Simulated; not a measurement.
# What NaGeCl3 (model cell, started as cubic perovskite with Ge in the octahedra) distorts into

Which phase does NaGeCl3 (model cell, started as cubic perovskite with Ge in the octahedra) fall into along its unstable mode, and how much energy does it gain?

Program: an electronic-structure code. Level of theory: DFT PBEsol, scalar-relativistic, plane waves, PAW; PAW set soft_1. Results are calculated unless marked as measured.

The structure was built from a prototype and need not be the compound's stable phase.

**1. The starting structure**

The structure is cubic, space group Pm-3m (No. 221). The conventional cell has a = 5.127 Å, b = 5.127 Å, c = 5.127 Å, α = 90.00°, β = 90.00°, γ = 90.00°. Nearest to Na lie 12 Cl at 3.63 Å. Nearest to Ge lie 6 Cl at 2.56 Å. Cl has 2 Ge at 2.56 Å nearest. Farther neighbours and most contacts between anions are not listed.

As a file:

```cif
data_structure
_symmetry_space_group_name_H-M 'Pm-3m'
_symmetry_Int_Tables_number 221
_cell_length_a 5.1274
_cell_length_b 5.1274
_cell_length_c 5.1274
_cell_angle_alpha 90.000
_cell_angle_beta 90.000
_cell_angle_gamma 90.000
_cell_volume 134.80
loop_
_atom_site_label
_atom_site_type_symbol
_atom_site_symmetry_multiplicity
_atom_site_Wyckoff_symbol
_atom_site_fract_x
_atom_site_fract_y
_atom_site_fract_z
_atom_site_occupancy
Na1 Na 1 a 0.00000 0.00000 0.00000 1
Ge1 Ge 1 b 0.50000 0.50000 0.50000 1
Cl1 Cl 3 c 0.50000 0.50000 0.00000 1
```

**2. Phonons on a q mesh**

The cell comes from relaxations at this level that are not shown. Stability and thermal properties need the whole zone. Linear response on a 2×2×2 q mesh gives force constants as far as a supercell of that size would, and the tensors from the zone-centre run are typed in so that the long-range dipole term is interpolated apart.

input.yaml reads:

```yaml
crystal:
  lattice:
    - [5.1274103071, 0.0, 0.0]
    - [0.0, 5.1274103071, 0.0]
    - [0.0, 0.0, 5.1274103071]
  atoms:
    - { symbol: Na, position: [0.0, 0.0, 0.0] }
    - { symbol: Ge, position: [0.5, 0.5, 0.5] }
    - { symbol: Cl, position: [0.5, 0.5, 0.0] }
    - { symbol: Cl, position: [0.5, 0.0, 0.5] }
    - { symbol: Cl, position: [0.0, 0.5, 0.5] }
kpoints:
  mp_grid: { grid: [12, 12, 12] }
hamiltonian:
  xc: pbesol
  pseudopotentials: { kind: paw, paw: { folder: soft_1 }, xc_functional: pbe }
scf:
  occupations: { method: fixed }
output:
  eigenvalues: true
phonons:
  method: dfpt
  qmesh: [2, 2, 2]
  temperatures: { t_max: 1000, t_step: 50 }
  qpath:
    path:
      - [[0.0, 0.0, 0.0], [0.0, 0.5, 0.0], [0.5, 0.5, 0.0], [0.0, 0.0, 0.0], [0.5, 0.5, 0.5], [0.0, 0.5, 0.0]]
      - [[0.5, 0.5, 0.5], [0.5, 0.5, 0.0]]
    npoints: 10
  non_analytic_term:
    high_frequency_dielectric_tensor: [[7.5307, 0.0, 0.0], [0.0, 7.5307, 0.0], [0.0, 0.0, 7.5307]]
    born_effective_charges:
      - { species: Na, tensor: [[1.3094, 0.0, 0.0], [0.0, 1.3094, 0.0], [0.0, 0.0, 1.3094]] }
      - { species: Ge, tensor: [[5.0496, 0.0, 0.0], [0.0, 5.0496, 0.0], [0.0, 0.0, 5.0496]] }
      - { species: Cl, tensor: [[-0.545, 0.0, 0.0], [0.0, -0.545, 0.0], [0.0, 0.0, -5.269]] }
      - { species: Cl, tensor: [[-0.545, 0.0, 0.0], [0.0, -5.269, 0.0], [0.0, 0.0, -0.545]] }
      - { species: Cl, tensor: [[-5.269, 0.0, 0.0], [0.0, -0.545, 0.0], [0.0, 0.0, -0.545]] }
    source: "zone-centre run at this cell"
```

Launch:

```bash
$ dft run input.yaml --threads 8 --pin off --max-ram 16384MiB --backend cpu --events-out ev --progress --plain --runs-dir out
```

Numbers of over 12 decimals in the logs are rounded to 6 here.

What it wrote:

```text
Engine: dft, aarch64-unknown-linux-gnu
Pseudopotentials: kind: paw
Pseudopotential: Na, paw, valence charge 9, recommended cutoff 420 eV (normal), soft_1/Na.paw
Pseudopotential: Ge, paw, valence charge 14, recommended cutoff 420 eV (normal), soft_1/Ge.paw
Pseudopotential: Cl, paw, valence charge 7, recommended cutoff 420 eV (normal), soft_1/Cl.paw
Functional definition: PBEsol
  exchange = pbesol_x
  correlation = pbesol_c
Crystal: 5 atoms, lattice volume = 134.801 Å³
Basis set: ecut = 420 eV, 2601 PW (Γ), exchange–correlation on 72×72×72 points (8 copies of the dense FFT grid, shifted against one another)
Bands: 27, of which v1, the nominal top of the filled ones, is band 22 counted from 1 (21 counted from 0)
Symmetry: 48 space group operations
k-points: 84 of 1728
Non-local potential: Na, projectors of the file, l = 0: 3, l = 1: 2, l = 2: 1
Non-local potential: Ge, projectors of the file, l = 0: 2, l = 1: 2, l = 2: 3, l = 3: 1
Non-local potential: Cl, projectors of the file, l = 0: 2, l = 1: 2, l = 2: 1
PAW form: soft (Blöchl's): semilocal exchange-correlation on the pseudo side does not see the compensation charge
PAW frozen core: Na, regenerated for the run's functional, and the local potential with it (the file was generated under x = pbe(κ = 0.804, μ = 0.219515), c = pbe(β = 0.066725))
PAW frozen core: Ge, regenerated for the run's functional, and the local potential with it (the file was generated under x = pbe(κ = 0.804, μ = 0.219515), c = pbe(β = 0.066725))
PAW frozen core: Cl, regenerated for the run's functional, and the local potential with it (the file was generated under x = pbe(κ = 0.804, μ = 0.219515), c = pbe(β = 0.066725))
PAW one-centre angular grid: Na, 110 points (default); XC on 64 Gauss nodes
PAW one-centre angular grid: Ge, 590 points (default); XC on 64 Gauss nodes
PAW one-centre angular grid: Cl, 110 points (default); XC on 64 Gauss nodes
Initial density: superposition of atomic densities (chi_scale 0.1, normalization cell, long waves kept (reshape's long-wave potential 0.02 eV rms))
Initial wavefunctions: pseudopotential atomic-orbital guess
Functional: x = pbesol(κ = 0.804, μ = 0.123457), c = pbesol(β = 0.046)
SCF iter   1: F=—  HF=-8918.521809 eV  |F-HF|=—  |Δ(HF+E_count)|=         —  Δρ=5.03e-2  dr2=2.94e0  ethr=3.10e-3  ⟨swp⟩=5.1  Hψ=9374  notcnv=0  defer=214
preconditioner: auto → Resta (q_TF=auto, 2.264 Å⁻¹)  ε∞=3.7  [insulator: Δε(μ)=0.000 eV  Ē_g=9.900 eV  n_scr=26 (ndim 8)  ℏωp=16.3 eV  f_vac=0.027  ε∞_Penn≈3.7]
SCF iter   2: F=—  HF=-8917.357568 eV  |F-HF|=—  |Δ(HF+E_count)|=    1.16e0  Δρ=1.79e-2  dr2=4.79e-1  ethr=3.10e-3  ⟨swp⟩=3.0  Hψ=5292  notcnv=0  defer=217
SCF iter   3: F=—  HF=-8917.171670 eV  |F-HF|=—  |Δ(HF+E_count)|=   1.86e-1  Δρ=6.01e-3  dr2=6.67e-2  ethr=1.09e-3  ⟨swp⟩=2.6  Hψ=4255  notcnv=0  defer=240
SCF iter   4: F=—  HF=-8917.159066 eV  |F-HF|=—  |Δ(HF+E_count)|=   1.26e-2  Δρ=2.19e-3  dr2=8.14e-3  ethr=1.51e-4  ⟨swp⟩=3.0  Hψ=4055  notcnv=0  defer=246
SCF iter   5: F=—  HF=-8917.158062 eV  |F-HF|=—  |Δ(HF+E_count)|=   1.00e-3  Δρ=7.78e-4  dr2=8.99e-4  ethr=1.85e-5  ⟨swp⟩=2.6  Hψ=4198  notcnv=0  defer=248
SCF iter   6: F=—  HF=-8917.158500 eV  |F-HF|=—  |Δ(HF+E_count)|=   4.38e-4  Δρ=1.29e-4  dr2=2.54e-5  ethr=2.04e-6  ⟨swp⟩=2.0  Hψ=3924  notcnv=0  defer=248
SCF iter   7: F=—  HF=-8917.158548 eV  |F-HF|=—  |Δ(HF+E_count)|=   4.79e-5  Δρ=5.59e-5  dr2=4.47e-6  ethr=5.77e-8  ⟨swp⟩=2.0  Hψ=3933  notcnv=0  defer=248
SCF iter   8: F=—  HF=-8917.158546 eV  |F-HF|=—  |Δ(HF+E_count)|=   2.35e-6  Δρ=1.19e-5  dr2=3.26e-7  ethr=1.01e-8  ⟨swp⟩=2.0  Hψ=4045  notcnv=0  defer=205
SCF iter   9: F=—  HF=-8917.158549 eV  |F-HF|=—  |Δ(HF+E_count)|=   3.06e-6  Δρ=3.44e-6  dr2=2.22e-8  ethr=7.41e-10  ⟨swp⟩=2.0  Hψ=4040  notcnv=0  defer=147
SCF iter  10: F=—  HF=-8917.158549 eV  |F-HF|=—  |Δ(HF+E_count)|=   4.12e-8  Δρ=5.99e-7  dr2=6.40e-10  ethr=5.05e-11  ⟨swp⟩=2.0  Hψ=3944  notcnv=0  defer=148
SCF iter  11: F=—  HF=-8917.158549 eV  |F-HF|=—  |Δ(HF+E_count)|=   2.37e-9  Δρ=2.15e-7  dr2=7.36e-11  ethr=1.46e-12  ⟨swp⟩=2.0  Hψ=3920  notcnv=0  defer=148
SCF iter  12: F=-8917.158549 eV  HF=-8917.158549 eV  |F-HF|=3.64e-12  |Δ(HF+E_count)|=  2.76e-10  Δρ=4.74e-8  dr2=5.21e-12  ethr=1.00e-12  ⟨swp⟩=15.4  Hψ=14758  notcnv=0
SCF 1 converged in 12 iterations: F = -8917.158549 eV  dr2 = 5.21e-12
  greatest PAW one-centre occupation: 0.999 electrons in one spin orbital (limit 2), on the Na atom at site 0 (counted from 0), in its partial waves of l = 0
NSCF: frozen V_eff on 84 k-points
NSCF: frozen V_eff on 343 k-points
DFPT response loops at q = (0, 0, 0) (fractional): preconditioner auto → none (the input reference at scf.mixing.eps_inf says where Resta's filter doesn't serve); β = 0.50; Broyden in place of MSR1
NSCF: frozen V_eff on 686 k-points
DFPT response loops at q = (0, 0, -0.5) (fractional): mixed as the last ones told, above
NSCF: frozen V_eff on 686 k-points
DFPT response loops at q = (0, -0.5, -0.5) (fractional): mixed as the last ones told, above
NSCF: frozen V_eff on 686 k-points
DFPT response loops at q = (-0.5, -0.5, -0.5) (fractional): mixed as the last ones told, above
SCF converged after 12 iterations
Free energy (F): -8917.158549 eV
Harris-Foulkes:  -8917.158549 eV  (|F-HF|=3.64e-12)
Internal energy: -8917.158549 eV  (E = F + TS)
E sigma→0 (E₀):  -8917.158549 eV
Fermi energy:    4.571986 eV
--- Per-component energies (eV) ---
  E_band       = -514.014513
  E_kinetic    = 660.773543
  E_local      = -5011.220536  (includes V_loc(G=0)·N_el)
  E_nonlocal   = 585.948506
  E_hartree    = 2046.687214
  E_xc         = -427.101896
  E_vxc        = -460.395837  (∫ρ·V_xc dr)
  E_paw        = -4171.552038  (= ΣΔE_a)
  E_vpaw       = -382.494929  (= ΣTr[D̂ρ^β])
  E_aug_tail   = 0.000331  (compensation charges beyond the density's cutoff)
  E_ewald      = -2601.901603
  E_core_change = 1.207928  (= ΣΔE_core)
  E_smearing   = -0.000000  (= −TS)
  E_closure    = -0.000000  (closes the sum)
  Σ components = -8917.158549   (vs F -8917.158549, Δ=0.00e0)
--- Band table (eV; the first three rows and the last of 84) ---
  k-point 0: bands = [... 18 lower, 0.6925, 0.7739, 0.7739, 0.7739, 5.4119, 9.4622, 9.4622, 9.4705, ... 1 higher]
  k-point 1: bands = [... 18 lower, 0.6807, 0.7632, 0.7632, 0.7768, 5.4892, 9.4169, 9.4478, 9.4478, ... 1 higher]
  k-point 2: bands = [... 18 lower, 0.6490, 0.7508, 0.7508, 0.8157, 5.7097, 9.0408, 9.2681, 9.4112, ... 1 higher]
  k-point 83: bands = [... 18 lower, 1.3479, 1.3479, 1.3479, 4.5720, 4.9197, 4.9197, 4.9197, 6.3794, ... 1 higher]
--- Phonons (Γ-DFPT): 4 representative perturbations + reference (Σ response iterations 12) ---
  ASR residual: 5.850e-5 → 0.000e0 eV/Å²; symmetrization residual: 5.549e-6 eV/Å²
  ASR residual per site (eV/Å²): 5.85e-5 1.68e-5 3.51e-5 3.51e-5 3.51e-5
  Γ frequencies (cm⁻¹): -89.48 -89.48 -89.48 0.00 0.00 0.00 15.84 15.84 15.84 34.58 34.58 34.58 103.34 103.34 103.34
--- Phonons (arbitrary-q DFPT): 4 irreducible q on the 2×2×2 mesh ---
  q = [0.0000, 0.0000, 0.0000] (star 1, of the zone-centre solve; hermiticity 1.78e-5, symmetrization 9.42e-12): -89.48 -89.48 -89.48 -0.00 -0.00 -0.00 15.84 15.84 15.84 34.58 34.58 34.58 103.34 103.34 103.34
  q = [0.0000, 0.0000, -0.5000] (star 3, 9 solved perturbations in 2646 linear systems a pass and spin channel, the states on 343 of 1728 k-point pairs; hermiticity 1.54e-6, symmetrization 2.08e-9): -82.21 -82.21 -20.44 -20.44 42.48 42.48 55.71 64.58 68.07 69.74 69.74 88.06 88.06 185.18 256.58
  q = [0.0000, -0.5000, -0.5000] (star 3, 9 solved perturbations in 2646 linear systems a pass and spin channel, the states on 343 of 1728 k-point pairs; hermiticity 1.73e-6, symmetrization 2.01e-8): -79.42 -79.42 -74.17 -71.02 51.64 57.92 57.92 72.31 73.83 73.83 118.62 186.09 186.09 231.52 262.15
  q = [-0.5000, -0.5000, -0.5000] (star 1, 4 solved perturbations in 931 linear systems a pass and spin channel, the states on 343 of 1728 k-point pairs; hermiticity 7.21e-7, symmetrization 4.06e-10): -83.49 -83.49 -83.49 -74.19 -74.19 -74.19 124.07 124.07 124.07 177.21 177.21 177.21 231.12 231.12 268.96
  sum rule: each row above includes the acoustic sum rule's correction from the zone centre's row sums; it moved no ω² by more than (0.83 cm⁻¹)²
  mesh force constants: q→R imaginary residual 8.03e-18; ASR residual 5.850e-5 → 0.000e0 eV/Å²; symmetrization residual 5.329e-15 eV/Å²
  interpolated dispersion: 63 rows × 15 modes
  density of states and harmonic sums: on the 12×12×12 q-mesh, interpolated from the force constants of a 2×2×2 supercell (with the dipole–dipole term of supplied tensors)
  largest difference from the sums on the solved wave vectors: F 1.01e-1 eV, S 1.12e-4 and C_V 5.68e-5 eV/K
  zero-point energy: 0.075838 eV/cell   skipped modes (ω ≤ 0): 386, of them read as no rigid motion or as one in doubt: 383 (4.624e0 modes/cell left out, lowest -89.48 cm⁻¹)   left out of the sums: 3.08e-1 of the cell's modes: C_V's classical limit lies that fraction below 3 k_B per atom; for a crystal, a wire or a layer, F and S can be off by more, and a phonons.interpolated_qmesh denser along its periods is the remedy for the sampling
```

The job ended after 5 min (8 threads of Arm Neoverse V1, shared host; peak memory 3 GiB; 39 min of CPU time).

Numbers from this step:

- gap on the k-mesh: 0.3477 eV
- volume per atom: 26.96 Å³
- sum-rule residual before enforcement: 5.85e-5 eV/Å²
- lowest frequency on the path: -89.48 cm⁻¹
- point group: m-3m
- highest frequency on the path or at a solved wavevector: 269 cm⁻¹
- highest optical mode at the zone centre (no LO-TO term): 103.3 cm⁻¹
- lowest optical zone-centre mode: -89.48 cm⁻¹
- lowest mode on the q mesh (acoustic modes at Γ apart): -89.48 cm⁻¹

Frequencies (cm⁻¹) solved at each irreducible wavevector; negative means imaginary. Frequencies by wavevector, by row:

| q in reciprocal lattice units | star | mode 1 | mode 2 | mode 3 | mode 4 | mode 13 | mode 14 | mode 15 |
| --- | --- | --- | --- | --- | --- | --- | --- | --- |
| 0 0 0 | 1 | -89.5 | -89.5 | -89.5 | 0 | 103.3 | 103.3 | 103.3 |
| 0 0 -0.5 | 3 | -82.2 | -82.2 | -20.4 | -20.4 | 88.1 | 185.2 | 256.6 |
| 0 -0.5 -0.5 | 3 | -79.4 | -79.4 | -74.2 | -71 | 186.1 | 231.5 | 262.1 |
| -0.5 -0.5 -0.5 | 1 | -83.5 | -83.5 | -83.5 | -74.2 | 231.1 | 231.1 | 269 |

Interpolated from a 2×2×2 q mesh, with the LO-TO term (at Γ the limit along the path; where Γ stands inside the path, tables give the limit on arrival). The phonon branches at the labelled points (cm⁻¹):

| point | branch 1 | branch 2 | branch 3 | branch 4 | branch 12 | branch 13 | branch 14 | branch 15 |
| --- | --- | --- | --- | --- | --- | --- | --- | --- |
| Γ | -90 | -90 | -84 | 0 | 102 | 103 | 103 | 243 |
| halfway | -86 | -86 | -47 | 2 | 98 | 98 | 145 | 250 |
| X | -82 | -82 | -20 | -20 | 88 | 88 | 185 | 257 |
| halfway | -82 | -77 | -54 | -50 | 142 | 176 | 185 | 257 |
| M | -79 | -79 | -74 | -71 | 186 | 186 | 232 | 262 |
| halfway | -82 | -78 | -61 | -34 | 126 | 144 | 166 | 242 |
| Γ | -90 | -90 | -84 | 0 | 102 | 103 | 103 | 243 |
| halfway | -79 | -79 | -66 | -43 | 145 | 167 | 167 | 237 |
| R | -84 | -84 | -84 | -74 | 177 | 231 | 231 | 269 |
| halfway | -80 | -79 | -68 | -56 | 168 | 183 | 184 | 257 |
| X | -82 | -82 | -20 | -20 | 88 | 88 | 185 | 257 |
| jump to R | -84 | -84 | -84 | -74 | 177 | 231 | 231 | 269 |
| halfway | -81 | -81 | -78 | -74 | 182 | 182 | 231 | 263 |
| M | -79 | -79 | -74 | -71 | 186 | 186 | 232 | 262 |

Symmetry leaves 4 wavevectors to solve. The lowest mode among them, the acoustic zeros apart, lies at Γ and is imaginary, 89.5i cm⁻¹, so the energy falls along it.

**3. The mode frozen in, largest atomic shift 0 Å**

The mode followed lies at q = (-0.5, -0.5, -0.5) with frequency 83.5i cm⁻¹ and is 3-fold degenerate, one of the unstable modes though not the softest. At small amplitude the distorted cell has space group no. 139 by a symmetry search on the positions. The undistorted cell that holds it gives the zero of energy on the same k mesh.

System of this step: NaGeCl3 (model cell, started as cubic perovskite with Ge in the octahedra). Symmetry: Pm-3m, No. 221, cubic system. The conventional cell has a = 5.127 Å, b = 5.127 Å, c = 5.127 Å, α = 90.00°, β = 90.00°, γ = 90.00°. Nearest to Na lie 12 Cl at 3.63 Å. Ge has 6 Cl at 2.56 Å nearest. Cl has 2 Ge at 2.56 Å nearest. Farther neighbours and most contacts between anions are not listed.

input.yaml reads:

```yaml
crystal:
  lattice:
    - [5.1274103071, 5.1274103071, 0.0]
    - [5.1274103071, 0.0, 5.1274103071]
    - [5.1274103071, 0.0, -5.1274103071]
  atoms:
    - { symbol: Na, position: [0.0, 0.5, 0.5] }
    - { symbol: Na, position: [0.0, 0.0, 1.0] }
    - { symbol: Ge, position: [0.5, 0.25, 0.75] }
    - { symbol: Ge, position: [0.5, 0.75, 0.25] }
    - { symbol: Cl, position: [0.5, 0.0, 1.0] }
    - { symbol: Cl, position: [0.5, 0.5, 0.5] }
    - { symbol: Cl, position: [0.0, 0.5, 0.0] }
    - { symbol: Cl, position: [0.0, 0.0, 0.5] }
    - { symbol: Cl, position: [0.5, 0.0, 0.5] }
    - { symbol: Cl, position: [0.5, 0.5, 0.0] }
kpoints:
  mp_grid: { grid: [10, 10, 10] }
hamiltonian:
  xc: pbesol
  pseudopotentials: { kind: paw, paw: { folder: soft_1 }, xc_functional: pbe }
scf:
  occupations: { method: gaussian, width: 0.02 }
output:
  forces: true
  stress: true
  eigenvalues: true
```

What it wrote:

```text
[...]
Crystal: 10 atoms, lattice volume = 269.603 Å³
Basis set: ecut = 420 eV, 5209 PW (Γ), exchange–correlation on 100×100×100 points (8 copies of the dense FFT grid, shifted against one another)
Bands: 54, of which v1, the nominal top of the filled ones, is band 44 counted from 1 (43 counted from 0)
Symmetry: 96 space group operations
[...]
k-points: 47 of 1000
[...]
k-point 0: bands = [... 40 lower, 1.3477, 1.3477, 1.3477, 4.5719, 4.9196, 4.9196, 4.9196, 5.4118, ... 4 higher]
  k-point 1: bands = [... 40 lower, 1.3097, 1.3097, 1.3296, 4.0528, 5.0655, 5.0655, 5.4306, 5.4950, ... 4 higher]
  k-point 2: bands = [... 40 lower, 1.2249, 1.2249, 1.2778, 3.3923, 5.4606, 5.4606, 5.7293, 6.0655, ... 4 higher]
  k-point 46: bands = [... 40 lower, 0.9234, 1.1373, 2.2531, 2.5668, 5.7032, 5.8496, 7.0632, 7.3117, ... 4 higher]
[key lines of the parts left out:]
SCF converged after 9 iterations
Free energy (F): -17834.317419 eV
Fermi energy:    4.745142 eV
P = ⅓ Tr σ = -0.0024 GPa (-0.024 kbar)
```

Run time: 5.9 s. Hardware: 8 threads; peak memory 1.2 GiB; 45 s of CPU time.

Numbers from this step:

```yaml
pressure: -0.002401 GPa
energy_from_the_undistorted_cell: 0 meV/atom
```

At this level the gap is 0.35 eV on the k-mesh of the self-consistent run, which can miss the band edges.

**4. The mode frozen in, largest atomic shift 0.6 Å**

The atoms are moved along the unstable eigenvector, the largest shift by 0.6 Å, with the cell fixed.

input.yaml, the sections that differ from step 3:

```yaml
crystal:
  lattice:
    - [5.1274103071, 5.1274103071, 0.0]
    - [5.1274103071, 0.0, 5.1274103071]
    - [5.1274103071, 0.0, -5.1274103071]
  atoms:
    - { symbol: Na, position: [-0.1170181367, 0.5585090683, 0.5585090683] }
    - { symbol: Na, position: [0.1170181367, -0.0585090683, 0.9414909317] }
    - { symbol: Ge, position: [0.5, 0.25, 0.75] }
    - { symbol: Ge, position: [0.5, 0.75, 0.25] }
    - { symbol: Cl, position: [0.5, -0.0109948767, 0.9890051233] }
    - { symbol: Cl, position: [0.5, 0.5109948767, 0.5109948767] }
    - { symbol: Cl, position: [0.0, 0.5, 0.0] }
    - { symbol: Cl, position: [0.0, 0.0, 0.5] }
    - { symbol: Cl, position: [0.5, -0.0109948767, 0.5109948767] }
    - { symbol: Cl, position: [0.5, 0.5109948767, -0.0109948767] }
# kpoints, hamiltonian, scf, output: as in step 3
```

What it wrote:

```text
[...]
Crystal: 10 atoms, lattice volume = 269.603 Å³
Basis set: ecut = 420 eV, 5209 PW (Γ), exchange–correlation on 100×100×100 points (8 copies of the dense FFT grid, shifted against one another)
Bands: 54, of which v1, the nominal top of the filled ones, is band 44 counted from 1 (43 counted from 0)
Symmetry: 16 space group operations
[...]
k-points: 102 of 1000
[...]
k-point 0: bands = [... 40 lower, 1.1933, 1.2942, 1.2942, 4.3970, 4.8505, 4.8505, 4.8625, 5.6086, ... 4 higher]
  k-point 1: bands = [... 40 lower, 1.1618, 1.2572, 1.2708, 3.9300, 4.9950, 5.0011, 5.3160, 5.6897, ... 4 higher]
  k-point 2: bands = [... 40 lower, 1.0861, 1.1741, 1.2141, 3.2937, 5.3863, 5.3892, 5.9038, 5.9481, ... 4 higher]
  k-point 101: bands = [... 40 lower, 0.5846, 1.1850, 2.0247, 3.1358, 5.4537, 5.4537, 5.9440, 7.3784, ... 4 higher]
[key lines of the parts left out:]
SCF converged after 10 iterations
Free energy (F): -17834.498176 eV
Fermi energy:    4.623482 eV
P = ⅓ Tr σ = 0.3702 GPa (3.702 kbar)
```

The job ended after 14 s (8 threads; peak memory 1.6 GiB; 1.8 min of CPU time).

Numbers from this step:

| Property | Result |
| --- | --- |
| pressure | 0.3702 GPa |
| gap on the k-mesh | 0.4535 eV |
| energy from the undistorted cell | -18.08 meV/atom |

The energy, extrapolated to zero smearing, is -18.08 meV/atom against the undistorted cell.

The run ends at a pressure of 0.37 GPa, with forces up to 0.19 eV/Å.

**5. Energy along the mode, all amplitudes (two of the runs are shown above)**

An imaginary frequency means negative curvature, so the energy should fall and then rise again as anharmonic terms take over.

This step gave:

```yaml
depth_at_the_lowest_point_sampled: 18.08 meV/atom
largest_atomic_shift_at_that_point: 0.6 Å
```

Energy from the parent against largest atomic shift:

| largest atomic shift (Å) | energy from the parent (meV/atom) |
| --- | --- |
| 0.000 | 0 |
| 0.040 | -0.104 |
| 0.080 | -0.416 |
| 0.140 | -1.26 |
| 0.220 | -3.07 |
| 0.320 | -6.26 |
| 0.450 | -11.5 |
| 0.600 | -18.1 |

Displacement at unit largest shift by atom:

| atom | x (Å) | y (Å) | z (Å) | size |
| --- | --- | --- | --- | --- |
| Na1 | 0.00 | -1.00 | 0.00 | 1.00 |
| Na2 | 0.00 | 1.00 | 0.00 | 1.00 |
| Ge3 | 0.00 | 0.00 | 0.00 | 0.00 |
| Ge4 | 0.00 | 0.00 | 0.00 | 0.00 |
| Cl5 | -0.19 | 0.00 | 0.00 | 0.19 |
| Cl6 | 0.19 | 0.00 | 0.00 | 0.19 |
| Cl7 | 0.00 | 0.00 | 0.00 | 0.00 |
| Cl8 | 0.00 | 0.00 | 0.00 | 0.00 |
| Cl9 | 0.00 | 0.00 | -0.19 | 0.19 |
| Cl10 | 0.00 | 0.00 | 0.19 | 0.19 |

The lowest of the steps tried is the last one, at 0.6 Å, 18.1 meV/atom below the parent; the bottom of the well need not coincide with a step.

(Continued in part 2 of 2.)

[Logs are printed without paths, hosts, clocks, repeated set-up lines and the standing remarks that a program may print on its own settings, such as how far it seeks lower states.]

[Hosts, paths, dates, database ids (printed as entryN), source tags and the programs' standing remarks are cut or masked in the printed files.]
